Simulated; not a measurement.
# Random alloy of the monoclinic HfO2 with Si on Hf sites line, x = 0.0938 (96 atoms) under strain, part 3 of 3

How stiff is random alloy of the monoclinic HfO2 with Si on Hf sites line, x = 0.0938 (96 atoms), and how do its levels respond to strain?

Kohn-Sham DFT, r2SCAN, PAW (set soft_2), plane waves.

The cell: 29 Hf, 64 O and 3 Si. Sampling is at Γ alone. No spin–orbit coupling is included.

So far. Step 7 (Volume -6 %): The relaxation converged after 7 steps, 0.655 eV below its start, with a largest force component of 0.041 eV/Å. Step 7 (Volume -6 %): Volume -6 %: the energy stands 2.82 eV above that of the reference, at a pressure of 14.4 GPa.

## 8. Volume +6 %

The relaxed cell is scaled to another volume.

input.yaml

```yaml
crystal:
  lattice:
    - [10.36947, 0.10378, 0.01557]
    - [0.10479, 10.39897, 0.10592]
    - [-1.77397, 0.08913, 10.72134]
  atoms:
    [... the 96 atom lines of step 4 ...]
kpoints:
  mp_grid: { grid: [1, 1, 1] }
hamiltonian:
  xc: r2scan
scf:
  occupations: { method: fixed }
output:
  forces: true
  eigenvalues: true
  stress: true
relax:
  f_tol: 0.05
  max_steps: 70
```

Started as:

```console
> dft run input.yaml --threads 4 --pin off --max-ram 8192MiB --backend cpu --events-out ev --progress --plain --runs-dir out
```

Numbers of over 12 decimals in the logs are rounded to 6 here.

The program printed:

```text
[...]
Crystal: 96 atoms, lattice volume = 1156.155 Å³
Basis set: ecut = 500 eV, 29301 PW (Γ), exchange–correlation on 320×320×320 points (64 copies of the dense FFT grid, shifted against one another)
Bands: 690, of which v1, the nominal top of the filled ones, is band 575 counted from 1 (574 counted from 0)
Symmetry: 1 space group operations
[...]
k-points: 1
[...]
SCF iter   1: F=—  HF=-494746.841306 eV  |F-HF|=—  |Δ(HF+E_count)|=         —  Δρ=1.07e-2  dr2=1.20e0  dr2_τ=6.20e0  ethr=1.77e-3  ⟨swp⟩=4.0  Hψ=1987  notcnv=0  defer=106
[...]
SCF iter   6: F=—  HF=-494748.287654 eV  |F-HF|=—  |Δ(HF+E_count)|=   1.76e-4  Δρ=1.00e-4  dr2=1.03e-4  dr2_τ=1.55e-5  ethr=3.16e-8  ⟨swp⟩=2.0  Hψ=1040  notcnv=0  defer=113
SCF iter   7: F=-494748.287637 eV  HF=-494748.287639 eV  |F-HF|=2.42e-6  |Δ(HF+E_count)|=   1.48e-5  Δρ=2.86e-5  dr2=8.19e-6  dr2_τ=1.01e-6  ethr=5.43e-9  ⟨swp⟩=10.0  Hψ=3076  notcnv=0
SCF 1 converged in 7 iterations: F = -494748.287637 eV  dr2 = 8.19e-6
[...]
relax step   1: F+E_penalty+E_count = -494748.28763660 eV  Δ(F+E_penalty+E_count) = +0.000e0 eV  max|allowed force component| = 4.491e-1 eV/Å  Δτ_max = 0.0000 Å  (7 SCF iters, dr2 threshold 6.25e-5 eV, accepted)
[...]
relax step   2: F+E_penalty+E_count = -494748.54824833 eV  Δ(F+E_penalty+E_count) = -2.606e-1 eV  max|allowed force component| = 4.449e-1 eV/Å  Δτ_max = 0.0839 Å  (7 SCF iters, dr2 threshold 1.26e-5 eV, accepted)
[...]
relax step   3: F+E_penalty+E_count = -494748.70973257 eV  Δ(F+E_penalty+E_count) = -1.615e-1 eV  max|allowed force component| = 2.913e-1 eV/Å  Δτ_max = 0.0335 Å  (6 SCF iters, dr2 threshold 1.24e-5 eV, accepted)
relax step   4: F+E_penalty+E_count = -494748.68980718 eV  Δ(F+E_penalty+E_count) = +1.993e-2 eV  max|allowed force component| = 6.338e-1 eV/Å  Δτ_max = 0.0758 Å  (7 SCF iters, dr2 threshold 3.64e-5 eV, rejected (line search))
relax step   5: F+E_penalty+E_count = -494748.81912410 eV  Δ(F+E_penalty+E_count) = -1.094e-1 eV  max|allowed force component| = 1.782e-1 eV/Å  Δτ_max = 0.0379 Å  (9 SCF iters, accepted)
relax step   6: F+E_penalty+E_count = -494748.87838087 eV  Δ(F+E_penalty+E_count) = -5.926e-2 eV  max|allowed force component| = 4.552e-2 eV/Å  Δτ_max = 0.0780 Å  (7 SCF iters, dr2 threshold 1.19e-5 eV, accepted)
[...]
relax step   7: F+E_penalty+E_count = -494748.87838118 eV  Δ(F+E_penalty+E_count) = -3.064e-7 eV  max|allowed force component| = 4.555e-2 eV/Å  Δτ_max = 0.0000 Å  (3 SCF iters, accepted)
[...]
SCF iter   2: F=-494748.878381 eV  HF=-494748.878381 eV  |F-HF|=1.75e-10  |Δ(HF+E_count)|=   1.65e-8  Δρ=1.06e-6  dr2=2.04e-8  dr2_τ=2.18e-9  ethr=7.65e-12  ⟨swp⟩=4.0  Hψ=2199  notcnv=0
SCF 8 converged in 2 iterations: F = -494748.878381 eV  dr2 = 2.04e-8
SCF converged after 2 iterations
Free energy (F): -494748.878381 eV
[...]
Internal energy: -494748.878381 eV  (E = F + TS)
E sigma→0 (E₀):  -494748.878381 eV
Fermi energy:    12.102735 eV
[...]
Σ components = -494748.878381   (vs F -494748.878381, Δ=0.00e0)
--- Forces (eV/Å), atoms counted from 1 ---
  atom   1  Hf    -0.00342935    -0.00601820    -0.01135144
  atom   2  Hf    -0.00898424     0.00499165     0.00299197
  atom   3  Hf     0.01603499    -0.00843287    -0.00227058
  atom   4  Hf     0.00390575    -0.00532211    -0.00218507
[...]
atom  96  O     -0.00135726    -0.00290061    -0.00183582
  max |Σ_I F_I| component: 9.22e-5 eV/Å
--- Stress (GPa, compression-positive) ---
      -10.203400       0.086850      -1.398612
        0.086849     -10.558254       0.817102
       -1.398612       0.817103      -9.512270
  P = ⅓ Tr σ = -10.0913 GPa (-100.913 kbar)
--- Band table (eV) ---
[...]
--- Relaxed structure (7 steps of the walk, 6 accepted, 0 SCFs on fresh bases) ---
  F+E_penalty+E_count = -494748.87838118 eV   max|allowed force component| = 4.555e-2 eV/Å
  atoms:
    - { symbol: Hf, position: [0.132831, 0.024922, 0.104781] }
    - { symbol: Hf, position: [0.366251, 0.267821, 0.142604] }
    - { symbol: Hf, position: [0.361758, 0.473616, 0.393849] }
    - { symbol: Hf, position: [0.134509, 0.231652, 0.348890] }
[...]
- { symbol: O, position: [0.742132, 0.855250, 0.973183] }
```

The job ended after 5.3 min (4 threads of Intel Xeon Platinum 8375C at 2.90GHz (Ice Lake), shared host; peak memory 4.3 GiB).

The relaxation converged after 7 steps, 0.591 eV below its start, with a largest force component of 0.046 eV/Å.

Volume +6 %: the energy stands 2.22 eV above that of the reference, at a pressure of -10.1 GPa.

## 9. Volume -10 %

The relaxed cell is scaled to another volume.

Input and log are left out; they have the form of those shown for this kind of step.

Wall time 3.6 min (4 threads of Intel Xeon Platinum 8375C at 2.90GHz (Ice Lake), shared host); peak memory 3.7 GiB; 14 min of CPU time.

The relaxation converged after 7 steps, 2.08 eV below its start, with a largest force component of 0.041 eV/Å.

Volume -10 %: the energy stands 8.29 eV above that of the reference, at a pressure of 25.8 GPa.

## 10. Stretched by 1 % along x

The relaxed cell is strained along x alone, which gives the stiffness along x and its coupling to y and z.

input.yaml, the sections that differ from step 8:

```yaml
crystal:
  lattice:
    - [10.27171, 0.10178, 0.01527]
    - [0.1038, 10.19894, 0.10388]
    - [-1.75725, 0.08742, 10.51511]
  atoms:
    [... the 96 atom lines of step 4 ...]
# kpoints, hamiltonian, scf, output, relax: as in step 8
```

The program printed:

```text
[...]
Crystal: 96 atoms, lattice volume = 1101.620 Å³
Basis set: ecut = 500 eV, 27981 PW (Γ), exchange–correlation on 300×300×320 points (64 copies of the dense FFT grid, shifted against one another)
Bands: 690, of which v1, the nominal top of the filled ones, is band 575 counted from 1 (574 counted from 0)
Symmetry: 1 space group operations
[...]
k-points: 1
[...]
SCF iter   1: F=—  HF=-494749.266325 eV  |F-HF|=—  |Δ(HF+E_count)|=         —  Δρ=1.08e-2  dr2=1.10e0  dr2_τ=6.58e0  ethr=1.77e-3  ⟨swp⟩=5.0  Hψ=2014  notcnv=0  defer=112
[...]
SCF iter   6: F=—  HF=-494750.946978 eV  |F-HF|=—  |Δ(HF+E_count)|=   1.44e-4  Δρ=9.62e-5  dr2=9.11e-5  dr2_τ=1.42e-5  ethr=2.64e-8  ⟨swp⟩=2.0  Hψ=1040  notcnv=0  defer=113
SCF iter   7: F=-494750.946966 eV  HF=-494750.946967 eV  |F-HF|=9.68e-7  |Δ(HF+E_count)|=   1.11e-5  Δρ=2.32e-5  dr2=5.18e-6  dr2_τ=7.52e-7  ethr=5.43e-9  ⟨swp⟩=12.0  Hψ=3063  notcnv=0
SCF 1 converged in 7 iterations: F = -494750.946966 eV  dr2 = 5.18e-6
[...]
relax step   1: F+E_penalty+E_count = -494750.94696558 eV  Δ(F+E_penalty+E_count) = +0.000e0 eV  max|allowed force component| = 1.722e-1 eV/Å  Δτ_max = 0.0000 Å  (7 SCF iters, dr2 threshold 6.25e-5 eV, accepted)
[...]
relax step   2: F+E_penalty+E_count = -494750.96230001 eV  Δ(F+E_penalty+E_count) = -1.533e-2 eV  max|allowed force component| = 9.777e-2 eV/Å  Δτ_max = 0.0164 Å  (8 SCF iters, accepted)
[...]
relax step   3: F+E_penalty+E_count = -494750.97310062 eV  Δ(F+E_penalty+E_count) = -1.080e-2 eV  max|allowed force component| = 6.182e-2 eV/Å  Δτ_max = 0.0056 Å  (7 SCF iters, accepted)
[...]
relax step   4: F+E_penalty+E_count = -494750.97917804 eV  Δ(F+E_penalty+E_count) = -6.077e-3 eV  max|allowed force component| = 2.262e-2 eV/Å  Δτ_max = 0.0255 Å  (8 SCF iters, accepted)
[...]
SCF iter   2: F=-494750.979178 eV  HF=-494750.979178 eV  |F-HF|=9.31e-10  |Δ(HF+E_count)|=  5.82e-10  Δρ=5.80e-7  dr2=5.14e-9  dr2_τ=3.59e-10  ethr=1.46e-12  ⟨swp⟩=4.0  Hψ=1855  notcnv=0
SCF 5 converged in 2 iterations: F = -494750.979178 eV  dr2 = 5.14e-9
SCF converged after 2 iterations
Free energy (F): -494750.979178 eV
[...]
Internal energy: -494750.979178 eV  (E = F + TS)
E sigma→0 (E₀):  -494750.979178 eV
Fermi energy:    13.011457 eV
[...]
Σ components = -494750.979178   (vs F -494750.979178, Δ=0.00e0)
--- Forces (eV/Å), atoms counted from 1 ---
  atom   1  Hf    -0.00303433    -0.00782550    -0.00584176
  atom   2  Hf    -0.00767141     0.00734395     0.00123193
  atom   3  Hf    -0.00859379    -0.00341936    -0.00558304
  atom   4  Hf     0.00264819    -0.00352841    -0.00110975
[...]
atom  96  O     -0.01103424     0.01050023     0.00132555
  max |Σ_I F_I| component: 9.72e-5 eV/Å
--- Stress (GPa, compression-positive) ---
       -3.438711       0.044621      -0.481437
        0.044621      -1.361841       0.163510
       -0.481436       0.163510      -1.114527
  P = ⅓ Tr σ = -1.9717 GPa (-19.717 kbar)
--- Band table (eV) ---
[...]
--- Relaxed structure (4 steps of the walk, 4 accepted, 0 SCFs on fresh bases) ---
  F+E_penalty+E_count = -494750.97917804 eV   max|allowed force component| = 2.262e-2 eV/Å
  atoms:
    - { symbol: Hf, position: [0.133991, 0.022379, 0.103936] }
    - { symbol: Hf, position: [0.368056, 0.265460, 0.141943] }
    - { symbol: Hf, position: [0.361223, 0.474494, 0.393284] }
    - { symbol: Hf, position: [0.134788, 0.232409, 0.349349] }
[...]
- { symbol: O, position: [0.734603, 0.857525, 0.980100] }
```

It took 2.9 min on 4 threads; peak memory 4 GiB.

The relaxation converged after 4 steps, 0.0322 eV below its start, with a largest force component of 0.023 eV/Å.

Stretched by 1 % along x: the energy stands 0.118 eV above that of the reference, at a pressure of -1.97 GPa.

## 11. Compressed by 1 % along x

The relaxed cell is strained along x alone, which gives the stiffness along x and its coupling to y and z.

input.yaml, the sections that differ from step 10:

```yaml
crystal:
  lattice:
    - [10.06831, 0.10178, 0.01527]
    - [0.10174, 10.19894, 0.10388]
    - [-1.72245, 0.08742, 10.51511]
  atoms:
    [... the 96 atom lines of step 4 ...]
# kpoints, hamiltonian, scf, output, relax: as in step 10
```

The program printed:

```text
[...]
Crystal: 96 atoms, lattice volume = 1079.805 Å³
Basis set: ecut = 500 eV, 27447 PW (Γ), exchange–correlation on 300×300×320 points (64 copies of the dense FFT grid, shifted against one another)
Bands: 690, of which v1, the nominal top of the filled ones, is band 575 counted from 1 (574 counted from 0)
Symmetry: 1 space group operations
[...]
k-points: 1
[...]
SCF iter   1: F=—  HF=-494749.151940 eV  |F-HF|=—  |Δ(HF+E_count)|=         —  Δρ=1.08e-2  dr2=1.05e0  dr2_τ=6.77e0  ethr=1.77e-3  ⟨swp⟩=5.0  Hψ=1992  notcnv=0  defer=112
[...]
SCF iter   7: F=-494750.941185 eV  HF=-494750.941186 eV  |F-HF|=9.53e-7  |Δ(HF+E_count)|=   1.02e-5  Δρ=2.18e-5  dr2=4.58e-6  dr2_τ=6.45e-7  ethr=5.43e-9  ⟨swp⟩=12.0  Hψ=3248  notcnv=0
SCF 1 converged in 7 iterations: F = -494750.941185 eV  dr2 = 4.58e-6
[...]
relax step   1: F+E_penalty+E_count = -494750.94118522 eV  Δ(F+E_penalty+E_count) = +0.000e0 eV  max|allowed force component| = 1.745e-1 eV/Å  Δτ_max = 0.0000 Å  (7 SCF iters, dr2 threshold 6.25e-5 eV, accepted)
[...]
relax step   2: F+E_penalty+E_count = -494750.95915840 eV  Δ(F+E_penalty+E_count) = -1.797e-2 eV  max|allowed force component| = 1.038e-1 eV/Å  Δτ_max = 0.0168 Å  (8 SCF iters, accepted)
[...]
relax step   3: F+E_penalty+E_count = -494750.96874693 eV  Δ(F+E_penalty+E_count) = -9.589e-3 eV  max|allowed force component| = 4.888e-2 eV/Å  Δτ_max = 0.0051 Å  (7 SCF iters, accepted)
[...]
SCF iter   2: F=-494750.968747 eV  HF=-494750.968747 eV  |F-HF|=9.31e-10  |Δ(HF+E_count)|=   2.62e-9  Δρ=8.67e-7  dr2=9.48e-9  dr2_τ=4.35e-10  ethr=1.99e-12  ⟨swp⟩=3.0  Hψ=1771  notcnv=0
SCF 4 converged in 2 iterations: F = -494750.968747 eV  dr2 = 9.48e-9
SCF converged after 2 iterations
Free energy (F): -494750.968747 eV
[...]
Internal energy: -494750.968747 eV  (E = F + TS)
E sigma→0 (E₀):  -494750.968747 eV
Fermi energy:    13.361127 eV
[...]
--- Forces (eV/Å), atoms counted from 1 ---
  atom   1  Hf    -0.01710281    -0.00848246     0.00684684
  atom   2  Hf     0.02079576    -0.01955347    -0.00812466
  atom   3  Hf     0.01056798     0.01258138    -0.02148277
  atom   4  Hf    -0.03143965     0.01219807     0.01262284
  atom   5  O      0.02154440    -0.01334172     0.00414001
  atom   6  O     -0.03527504    -0.02361982    -0.00032861
  atom   7  O     -0.01017633     0.00725061     0.00206654
  atom   8  O      0.02835408     0.00625685     0.00269990
  atom   9  O     -0.00411932     0.00876966     0.01448886
  atom  10  O      0.00600988     0.00568959    -0.01371096
  atom  11  O      0.01485840    -0.01073724    -0.00493528
  atom  12  O     -0.00276118    -0.00732544     0.01349200
  atom  13  Hf    -0.01780884    -0.00609922     0.00919974
  atom  14  Hf     0.00254677    -0.00742910    -0.01723691
[...]
atom  95  O      0.01992081     0.00252894    -0.00742325
  atom  96  O     -0.04022130    -0.00051325     0.02285462
  max |Σ_I F_I| component: 6.89e-5 eV/Å
--- Stress (GPa, compression-positive) ---
        3.827394      -0.052043       0.386594
       -0.052043       1.732111      -0.094052
        0.386596      -0.094051       1.499211
  P = ⅓ Tr σ = 2.3529 GPa (23.529 kbar)
--- Band table (eV) ---
[...]
--- Relaxed structure (3 steps of the walk, 3 accepted, 0 SCFs on fresh bases) ---
  F+E_penalty+E_count = -494750.96874693 eV   max|allowed force component| = 4.888e-2 eV/Å
  atoms:
    - { symbol: Hf, position: [0.134492, 0.022335, 0.104368] }
    - { symbol: Hf, position: [0.368299, 0.265560, 0.141086] }
    - { symbol: Hf, position: [0.360763, 0.474157, 0.392405] }
    - { symbol: Hf, position: [0.135252, 0.232016, 0.349730] }
[...]
- { symbol: O, position: [0.730235, 0.858742, 0.982025] }
```

Elapsed: 3.3 min, on 4 threads; peak memory 4 GiB; 12 min of CPU time.

The relaxation converged after 3 steps, 0.0276 eV below its start, with a largest force component of 0.049 eV/Å.

Compressed by 1 % along x: the energy stands 0.128 eV above that of the reference, at a pressure of 2.35 GPa.

## 12. Sheared by 2 % in xy

A shear of the relaxed cell gives the modulus that volume changes can't reach.

input.yaml, the sections that differ from step 11:

```yaml
crystal:
  lattice:
    - [10.17103, 0.20348, 0.01527]
    - [0.20476, 10.19997, 0.10388]
    - [-1.73898, 0.07002, 10.51511]
  atoms:
    [... the 96 atom lines of step 4 ...]
# kpoints, hamiltonian, scf, output, relax: as in step 11
```

The program printed:

```text
[...]
Crystal: 96 atoms, lattice volume = 1090.604 Å³
Basis set: ecut = 500 eV, 27701 PW (Γ), exchange–correlation on 300×300×320 points (64 copies of the dense FFT grid, shifted against one another)
Bands: 690, of which v1, the nominal top of the filled ones, is band 575 counted from 1 (574 counted from 0)
Symmetry: 1 space group operations
[...]
k-points: 1
[...]
SCF iter   1: F=—  HF=-494749.121619 eV  |F-HF|=—  |Δ(HF+E_count)|=         —  Δρ=1.08e-2  dr2=1.07e0  dr2_τ=6.68e0  ethr=1.77e-3  ⟨swp⟩=5.0  Hψ=2019  notcnv=0  defer=112
[...]
SCF iter   6: F=—  HF=-494750.855850 eV  |F-HF|=—  |Δ(HF+E_count)|=   1.34e-4  Δρ=9.56e-5  dr2=8.84e-5  dr2_τ=1.38e-5  ethr=2.53e-8  ⟨swp⟩=2.0  Hψ=1140  notcnv=0  defer=113
SCF iter   7: F=-494750.855838 eV  HF=-494750.855839 eV  |F-HF|=1.20e-6  |Δ(HF+E_count)|=   1.12e-5  Δρ=2.28e-5  dr2=5.08e-6  dr2_τ=7.20e-7  ethr=5.43e-9  ⟨swp⟩=11.0  Hψ=3301  notcnv=0
SCF 1 converged in 7 iterations: F = -494750.855838 eV  dr2 = 5.08e-6
[...]
relax step   1: F+E_penalty+E_count = -494750.85583804 eV  Δ(F+E_penalty+E_count) = +0.000e0 eV  max|allowed force component| = 4.628e-1 eV/Å  Δτ_max = 0.0000 Å  (7 SCF iters, dr2 threshold 6.25e-5 eV, accepted)
[...]
relax step   2: F+E_penalty+E_count = -494750.91348850 eV  Δ(F+E_penalty+E_count) = -5.765e-2 eV  max|allowed force component| = 2.223e-1 eV/Å  Δτ_max = 0.0168 Å  (6 SCF iters, dr2 threshold 1.34e-5 eV, accepted)
[...]
relax step   3: F+E_penalty+E_count = -494750.92600669 eV  Δ(F+E_penalty+E_count) = -1.252e-2 eV  max|allowed force component| = 1.073e-1 eV/Å  Δτ_max = 0.0061 Å  (5 SCF iters, dr2 threshold 3.09e-6 eV, accepted)
relax step   4: F+E_penalty+E_count = -494750.92955460 eV  Δ(F+E_penalty+E_count) = -3.548e-3 eV  max|allowed force component| = 6.827e-2 eV/Å  Δτ_max = 0.0037 Å  (5 SCF iters, dr2 threshold 2.66e-6 eV, accepted)
[...]
relax step   5: F+E_penalty+E_count = -494750.93195359 eV  Δ(F+E_penalty+E_count) = -2.399e-3 eV  max|allowed force component| = 1.201e-2 eV/Å  Δτ_max = 0.0102 Å  (7 SCF iters, accepted)
[...]
SCF iter   2: F=-494750.931954 eV  HF=-494750.931954 eV  |F-HF|=1.09e-8  |Δ(HF+E_count)|=   1.89e-8  Δρ=1.55e-6  dr2=2.41e-8  dr2_τ=1.25e-9  ethr=4.42e-12  ⟨swp⟩=3.0  Hψ=1652  notcnv=0
SCF 6 converged in 2 iterations: F = -494750.931954 eV  dr2 = 2.41e-8
SCF converged after 2 iterations
Free energy (F): -494750.931954 eV
[...]
Internal energy: -494750.931954 eV  (E = F + TS)
E sigma→0 (E₀):  -494750.931954 eV
Fermi energy:    13.181200 eV
[...]
Σ components = -494750.931954   (vs F -494750.931954, Δ=0.00e0)
--- Forces (eV/Å), atoms counted from 1 ---
  atom   1  Hf    -0.00237322    -0.00199874    -0.00045512
  atom   2  Hf     0.00174620     0.00272502     0.00037945
  atom   3  Hf     0.00578307    -0.00336819     0.00516080
  atom   4  Hf    -0.00699477     0.00039468    -0.00378634
[...]
atom  96  O      0.00057350     0.00089941     0.00406959
  max |Σ_I F_I| component: 6.17e-5 eV/Å
--- Stress (GPa, compression-positive) ---
        0.206129      -2.406593       0.073961
       -2.406594       0.205663      -0.029667
        0.073962      -0.029666       0.015626
  P = ⅓ Tr σ = 0.1425 GPa (1.425 kbar)
--- Band table (eV) ---
[...]
--- Relaxed structure (5 steps of the walk, 5 accepted, 0 SCFs on fresh bases) ---
  F+E_penalty+E_count = -494750.93195359 eV   max|allowed force component| = 1.201e-2 eV/Å
  atoms:
    - { symbol: Hf, position: [0.133978, 0.021704, 0.103559] }
    - { symbol: Hf, position: [0.368399, 0.264978, 0.141266] }
    - { symbol: Hf, position: [0.361137, 0.474166, 0.393369] }
    - { symbol: Hf, position: [0.135455, 0.231889, 0.350296] }
[...]
- { symbol: O, position: [0.731443, 0.859544, 0.981272] }
```

Elapsed: 4.3 min, on 4 threads; peak memory 4 GiB; 16 min of CPU time.

The relaxation converged after 5 steps, 0.0761 eV below its start, with a largest force component of 0.012 eV/Å.

Sheared by 2 % in xy: the energy stands 0.165 eV above that of the reference, at a pressure of 0.142 GPa.

## 13. Pressure against volume

Atoms are relaxed at each volume, in the scaled cell.

```
volume change (%)  volume (Å³/atom)  energy change (meV/atom)  pressure (GPa)  largest move on relaxing (Å)  bonds  gap (eV)
              -10            10.225                     86.35           25.85                          0.33    219                4.99
               -6            10.680                     29.34           14.42                          0.23    219                4.88
               -3            11.021                      7.03            6.74                          0.10    217                4.79
               +0            11.362                      0.00            0.02                             -    216                4.74
               +3            11.702                      6.15           -5.63                          0.09    215                4.72
               +6            12.043                     23.11          -10.09                          0.18    215                4.69
```

## 14. Uniaxial strain and shear

Stress (GPa, compression positive) less that of the relaxed cell, atoms relaxed:

```
                   strain      xx      yy      zz      xy  energy change (meV/atom)
 stretched by 1 % along x  -3.450  -1.385  -1.135   0.057                      1.23
compressed by 1 % along x   3.816   1.709   1.478  -0.039                      1.33
     sheared by 2 % in xy   0.195   0.183  -0.005  -2.394                      1.72
```

## 15. Outcome

The bulk modulus, from the slope of pressure against ln V over the three points nearest the relaxed volume, is 206 GPa; a quadratic over all points gives a pressure derivative of about 4.0. The count of bonds runs from 215 to 219 over the series, so at some points contacts cross the cutoffs. The gap goes from 4.99 eV at the smallest volume to 4.69 eV at the largest, -1.8 eV per unit of ln V by a straight line, on the run's k-points. In the Cartesian axes of the cell, finite differences give C11 = 363, C12 = 155, C13 = 131 and C66 = 120 GPa (the shear of 2 % is the engineering strain, εxy = 0.01).

**Limits.** Strains are finite and relaxations stop at the force tolerance of the input, which can leave moduli too stiff; they are those of a static cell at zero temperature. Volumes are changed with the cell's shape held, so in an anisotropic solid the modulus lies over the one under free hydrostatic load. The program notes that the SCF threshold of the relaxations is loose for the stress. The host structure and its lattice constant were typed by rule, without a check against the phase diagram.

The DFT runs together took 42 min of wall time.

[Logs are printed without paths, hosts, clocks, repeated set-up lines and the standing remarks that a program may print on its own settings, such as how far it seeks lower states.]

[Hosts, paths, dates, database ids (printed as entryN), source tags and the programs' standing remarks are cut or masked in the printed files.]
